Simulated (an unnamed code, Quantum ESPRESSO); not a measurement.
# Work function of Al(111), 5 layers, one monolayer of Se on top sites, part 3 of 6

How much energy does it take to lift an electron out of Al(111), 5 layers, one monolayer of Se on top sites, and how far do the settings matter?

Quantum ESPRESSO 7.5; plane-wave DFT, PBE, GBRV ultrasoft pseudopotentials; geometry and cross-check by the unnamed code with PAW datasets.

So far. Step 5 (Planar and running averages): Where the running mean is not flat inside, average.x's window, rounded to the grid, doesn't match the spacings there. Step 6 (Density by pp.x): The density integrates to 21.000 electrons, as the 21 of the input ask.

### 7. Projected density of states

projwfc.x splits the states by atom and orbital; the spilling says how much the atomic basis misses.

Input file pdos.in:

```
&projwfc
  prefix = 'scf'
  outdir = './out'
  filpdos = 'pdos'
  Emin = -5.923
  Emax = 6.077
  DeltaE = 0.1
  ngauss = 0
  degauss = 0.01
/
```

Command:

```console
OMP_NUM_THREADS=1 mpirun -n 2 projwfc.x -in pdos.in > pdos.out
```

Output:

```text
[banner, memory and clock lines left out]
Program PROJWFC v.7.5 starts

          URL

     ./out/scf.save/

     IMPORTANT: XC functional enforced from input :
     Exchange-correlation= PBE
                           (   1   4   3   4   0   0   0)
     Any further DFT definition will be discarded
     Please, verify this is what you really want

     negative rho (up, down):  2.512E-04 0.000E+00

     Adding external electric field

     Computed dipole along edir(3) :
        Dipole               -0.0359 Ry au,         -0.0913 Debye
        Dipole field         -0.0003 Ry au,

        Potential amp.        0.0342 Ry
        Total length         51.4364 bohr

     Gaussian broadening (read from input): ngauss,degauss=   0    0.010000

     Calling projwave ....

  Problem Sizes
  natomwfc =           24
  nbnd     =           15
  nkstot   =           74
  npwx     =         2990
  nkb      =           63

     Atomic states used for projection
     (read from pseudopotential files):

     state #   1: atom   1 (Al ), wfc  1 (l=0 m= 1)
     state #   2: atom   1 (Al ), wfc  2 (l=1 m= 1)
     state #   3: atom   1 (Al ), wfc  2 (l=1 m= 2)
     state #   4: atom   1 (Al ), wfc  2 (l=1 m= 3)
     state #   5: atom   2 (Al ), wfc  1 (l=0 m= 1)
     state #   6: atom   2 (Al ), wfc  2 (l=1 m= 1)
     state #   7: atom   2 (Al ), wfc  2 (l=1 m= 2)
     state #   8: atom   2 (Al ), wfc  2 (l=1 m= 3)
     state #   9: atom   3 (Al ), wfc  1 (l=0 m= 1)
     state #  10: atom   3 (Al ), wfc  2 (l=1 m= 1)
     state #  11: atom   3 (Al ), wfc  2 (l=1 m= 2)
     state #  12: atom   3 (Al ), wfc  2 (l=1 m= 3)
     state #  13: atom   4 (Al ), wfc  1 (l=0 m= 1)
     state #  14: atom   4 (Al ), wfc  2 (l=1 m= 1)
     state #  15: atom   4 (Al ), wfc  2 (l=1 m= 2)
     state #  16: atom   4 (Al ), wfc  2 (l=1 m= 3)
     state #  17: atom   5 (Al ), wfc  1 (l=0 m= 1)
     state #  18: atom   5 (Al ), wfc  2 (l=1 m= 1)
     state #  19: atom   5 (Al ), wfc  2 (l=1 m= 2)
     state #  20: atom   5 (Al ), wfc  2 (l=1 m= 3)
     state #  21: atom   6 (Se ), wfc  1 (l=0 m= 1)
     state #  22: atom   6 (Se ), wfc  2 (l=1 m= 1)
     state #  23: atom   6 (Se ), wfc  2 (l=1 m= 2)
     state #  24: atom   6 (Se ), wfc  2 (l=1 m= 3)

[... projections of each state ...]
Lowdin Charges:

     Atom #   1: total charge =   2.9469, s =  1.0297,
     Atom #   1: total charge =   2.9469, p =  1.9172, pz=  0.5666, px=  0.6753, py=  0.6753,
     Atom #   2: total charge =   2.9485, s =  0.9447,
     Atom #   2: total charge =   2.9485, p =  2.0039, pz=  0.6694, px=  0.6672, py=  0.6672,
     Atom #   3: total charge =   2.9679, s =  0.9335,
     Atom #   3: total charge =   2.9679, p =  2.0344, pz=  0.6941, px=  0.6701, py=  0.6701,
     Atom #   4: total charge =   2.9287, s =  0.9250,
     Atom #   4: total charge =   2.9287, p =  2.0037, pz=  0.6341, px=  0.6848, py=  0.6848,
     Atom #   5: total charge =   2.9525, s =  0.9225,
     Atom #   5: total charge =   2.9525, p =  2.0299, pz=  0.6360, px=  0.6970, py=  0.6970,
     Atom #   6: total charge =   5.9743, s =  1.8929,
     Atom #   6: total charge =   5.9743, p =  4.0814, pz=  1.5656, px=  1.2579, py=  1.2579,
     Spilling Parameter:   0.0134
```

Read from the output:

```
spilling of the projection : 0.0134
```

Projected DOS an atom over height of the atomic layer and energy from the Fermi level. Columns are the atomic layers from the bottom up.

Ten even steps from '_' (0.04 states/eV) to '@' (0.94 states/eV), each cell a mean:
```
--::----::==
**++==++==%%
----::----++
==--==::--%%
====------..
++==++====##
::..::....::
++--==--==##
----::----##
==--==--==%%
----==----**
==::::::--@@
::--::--::--
==--------%%
::::==--::--
::::..::::**
----------%%
::::::::::==
..::::::::++
::::..::::..
..::::::..__
..::::::..__
```
Columns: height of the atomic layer (Å) from 8.3 to 20.2 (not evenly spaced); rows upwards: energy from the Fermi level (eV) from -8.00 to 1.40.

The atomic orbitals miss 1.3 % of the occupied states; for empty states the projections can miss much more.

### 8. SCF with pw.x: open boundaries by the effective screening medium

The effective screening medium with bc1 puts vacuum on both sides and removes the images along the normal. The slab must sit about z = 0, symmetry is kept, and the .esm1 file holds the planar potential.

Input file esm.in:

```
&control
  prefix = 'esm'
  outdir = './out'
  pseudo_dir = './pseudo'
  calculation = 'scf'
  tprnfor = .true.
/
&system
  ibrav = 0
  nat = 6
  ntyp = 2
  ecutwfc = 40
  ecutrho = 200
  occupations = 'smearing'
  smearing = 'mv'
  degauss = 0.02
  assume_isolated = 'esm'
  esm_bc = 'bc1'
/
&electrons
  conv_thr = 1e-07
  mixing_beta = 0.4
  electron_maxstep = 120
  mixing_mode = 'local-TF'
/
ATOMIC_SPECIES
  Al  26.9815  al_pbe_v1.uspp.F.UPF
  Se  78.9710  se_pbe_v1.uspp.F.UPF
CELL_PARAMETERS angstrom
  2.86378246382125 0.00000000000000 0.00000000000000
  1.43189123191063 2.48010836458159 0.00000000000000
  0.00000000000000 0.00000000000000 28.35307436090000
ATOMIC_POSITIONS crystal
  Al  0.666666666667 0.666666666667 -0.209538368831
  Al  0.000000000000 0.000000000000 -0.127068702231
  Al  0.333333333333 0.333333333333 -0.044599035531
  Al  0.666666666667 0.666666666667 0.037175512193
  Al  0.000000000000 -0.000000000000 0.119374925217
  Se  0.000000000000 -0.000000000000 0.209538368831
K_POINTS automatic
  12 12 1 0 0 0
```

Command:

```console
OMP_NUM_THREADS=1 mpirun -n 2 pw.x -nk 2 -in esm.in > esm.out
```

Output:

```text
[banner, memory and clock lines left out]
Program PWSCF v.7.5 starts
[citation notice left out]

[...]
Message from routine setup:
[...]
bravais-lattice index     =            0
     lattice parameter (alat)  =       5.4118  a.u.
     unit-cell volume          =    1358.9624 (a.u.)^3
     number of atoms/cell      =            6
     number of atomic types    =            2
     number of electrons       =        21.00
     number of Kohn-Sham states=           15
     kinetic-energy cutoff     =      40.0000  Ry
     charge density cutoff     =     200.0000  Ry
     scf convergence threshold =      1.0E-07
     mixing beta               =       0.4000
     number of iterations used =            8  local-TF  mixing
     Exchange-correlation= SLA  PW   PBE  PBE
                           (   1   4   3   4   0   0   0)

     Effective Screening Medium Method
     Boundary Conditions: Vacuum-Slab-Vacuum
     total charge in unit cell        =   0.0000
     grid points for fit at edges     =        4

[...]
PseudoPot. # 1 for Al read from file:
     ./pseudo/al_pbe_v1.uspp.F.UPF
     Pseudo is Ultrasoft + core correction, Zval =  3.0
     Generated by new atomic code, or converted to UPF format
     Using radial grid of  893 points,  3 beta functions with:
                l(1) =   0
                l(2) =   1
                l(3) =   2
     Q(r) pseudized with  8 coefficients,  rinner =    0.900   0.900   0.900
                                                       0.900   0.900

     PseudoPot. # 2 for Se read from file:
     ./pseudo/se_pbe_v1.uspp.F.UPF
     Pseudo is Ultrasoft + core correction, Zval =  6.0
     Generated by new atomic code, or converted to UPF format
     Using radial grid of  877 points,  6 beta functions with:
                l(1) =   0
                l(2) =   0
                l(3) =   1
                l(4) =   1
                l(5) =   2
                l(6) =   2
     Q(r) pseudized with  8 coefficients,  rinner =    1.300   1.300   1.300
                                                       1.300   1.300

     atomic species   valence    mass     pseudopotential
     Al                3.00    26.98150     Al( 1.00)
     Se                6.00    78.97100     Se( 1.00)

      6 Sym. Ops. (no inversion) found

[...]
number of k points=    19  Marzari-Vanderbilt smearing, width (Ry)=  0.0200
[...]
Dense  grid:    64777 G-vectors     FFT dimensions: (  25,  25, 243)

     Smooth grid:    46307 G-vectors     FFT dimensions: (  24,  24, 216)

     Initial potential from superposition of free atoms

     starting charge      20.9876, renormalised to      21.0000

     negative rho (up, down):  1.769E-04 0.000E+00
     Starting wfcs are   24 randomized atomic wfcs

     Self-consistent Calculation

     iteration #  1     ecut=    40.00 Ry     beta= 0.40
     Davidson diagonalization with overlap
     ethr =  1.00E-02,  avg # of iterations =  5.1

     negative rho (up, down):  1.055E-05 0.000E+00

     total energy              =     -76.92707586 Ry
     estimated scf accuracy    <       1.80189479 Ry

     iteration #  2     ecut=    40.00 Ry     beta= 0.40
[...]
negative rho (up, down):  2.428E-07 0.000E+00

[...]
total energy              =     -76.95470682 Ry
     estimated scf accuracy    <       0.54533940 Ry

     iteration #  3     ecut=    40.00 Ry     beta= 0.40
[...]
negative rho (up, down):  1.904E-03 0.000E+00

[...]
total energy              =     -76.99361174 Ry
     estimated scf accuracy    <       0.18712523 Ry

     iteration #  4     ecut=    40.00 Ry     beta= 0.40
[...]
total energy              =     -77.06186984 Ry
     estimated scf accuracy    <       0.16569288 Ry

     iteration #  5     ecut=    40.00 Ry     beta= 0.40
[...]
total energy              =     -77.07712240 Ry
     estimated scf accuracy    <       0.07109636 Ry

     iteration #  6     ecut=    40.00 Ry     beta= 0.40
[...]
c_bands:  1 eigenvalues not converged
[...]
total energy              =     -77.09246445 Ry
     estimated scf accuracy    <       0.06347926 Ry

[...]
iteration # 37     ecut=    40.00 Ry     beta= 0.40
[...]
negative rho (up, down):  2.767E-04 0.000E+00

[...]
total energy              =     -77.10120033 Ry
     estimated scf accuracy    <       0.00000089 Ry

     iteration # 38     ecut=    40.00 Ry     beta= 0.40
[...]
negative rho (up, down):  2.895E-04 0.000E+00

[...]
total energy              =     -77.10120209 Ry
     estimated scf accuracy    <       0.00000019 Ry

     iteration # 39     ecut=    40.00 Ry     beta= 0.40
[...]
negative rho (up, down):  2.688E-04 0.000E+00

[...]
total energy              =     -77.10120018 Ry
     estimated scf accuracy    <       0.00000017 Ry

     iteration # 40     ecut=    40.00 Ry     beta= 0.40
[...]
negative rho (up, down):  2.512E-04 0.000E+00

[...]
End of self-consistent calculation

          k = 0.0000 0.0000 0.0000 (  5891 PWs)   bands (ev):

   -20.2364 -15.1936 -14.5107 -13.4411 -12.0358 -10.4791  -8.8605  -6.9153
    -4.6168  -2.2654  -0.7687  -0.7034  -0.7033  -0.0911   0.1433

          k = 0.0000 0.0962 0.0000 (  5911 PWs)   bands (ev):

   -20.0912 -15.0267 -14.3445 -13.2763 -11.8734 -10.3224  -8.7079  -6.7656
    -4.4675  -2.1155  -1.7442  -0.9826  -0.6078   0.0662   0.3063

[...]
the Fermi energy is    -4.2628 ev

!    total energy              =     -77.10119865 Ry
     estimated scf accuracy    <       0.00000004 Ry
     smearing contrib. (-TS)   =      -0.00087750 Ry
     internal energy E=F+TS    =     -77.10032115 Ry

     The total energy is F=E-TS. E is the sum of the following terms:
     one-electron contribution =    2072.77535618 Ry
     hartree contribution      =   -1034.94906997 Ry
     xc contribution           =     -51.04210546 Ry
     ewald contribution        =   -1063.88450190 Ry

     convergence has been achieved in  40 iterations

     negative rho (up, down):  2.512E-04 0.000E+00

     Forces acting on atoms (cartesian axes, Ry/au):

     atom    1 type  1   force =     0.00000000    0.00000000    0.00008121
     atom    2 type  1   force =     0.00000000    0.00000000    0.00430191
     atom    3 type  1   force =     0.00000000    0.00000000   -0.00397364
     atom    4 type  1   force =     0.00000000    0.00000000   -0.00014140
     atom    5 type  1   force =     0.00000000    0.00000000   -0.00088236
     atom    6 type  2   force =     0.00000000    0.00000000    0.00056028

     Total force =     0.005951     Total SCF correction =     0.000322

[...]
```

Numbers from this step:

* free energy: -1049.0152 eV
* Fermi energy: -4.263 eV
* vacuum line at the lower end of the cell, over the Fermi level: 4.005 eV
* vacuum line at the upper end of the cell, over the Fermi level: 4.520 eV

The potential energy, planar mean oscillates, so the rows of the table below give means over windows of 2.33 Å about each position, cut where the curve ends. Its maxima inside the range that stand out by 2 % of the span (Å: eV): -4.8: -0.491, -2.5: -0.446, -0.1: -0.620, 2.2: -0.593, 4.7: 1.02. Its minima: -6.0: -14.2, -3.6: -14.3, -1.3: -14.3, 1.1: -14.2, 3.4: -14.3, 6.0: -23.7.

Electrostatic potential energy of an electron; zero at the Fermi level. Potential energy, planar mean against z; means over each step:

z (Å), potential energy, planar mean (eV) and a bar from the least value:
```
   -12.95        4.0 #############################
   -10.62        4.0 #############################
    -8.29        3.5 ############################
    -5.96       -6.6 #######
    -3.63       -6.8 ######
    -1.30       -6.8 ######
     1.03       -6.8 ######
     3.36       -6.7 ######
     5.69       -9.8 
     8.02        3.8 #############################
    10.35        4.5 ##############################
    12.68        4.5 ##############################
```

The vacuum levels are read from the outermost 0.7 Å of the cell on either side.

The run needed 40 iterations to bring the estimated error under 1e-07 Ry; the largest force on any atom, held or free, is 0.11 eV/Å.

The upper level is 4.520 eV against 4.507 eV from the periodic run.

[end of part 3 of 6]

[Logs are printed without paths, hosts, clocks, repeated set-up lines and the standing remarks that a program may print on its own settings, such as how far it seeks lower states.]

[Hosts, paths, dates, database ids (printed as entryN), source tags and the programs' standing remarks are cut or masked in the printed files.]

[Maps of the electrostatic potential energy from the unnamed code leave out the sawtooth potential of an applied field or a dipole correction, so their vacuum need not be flat; planar profiles and work functions include it.]
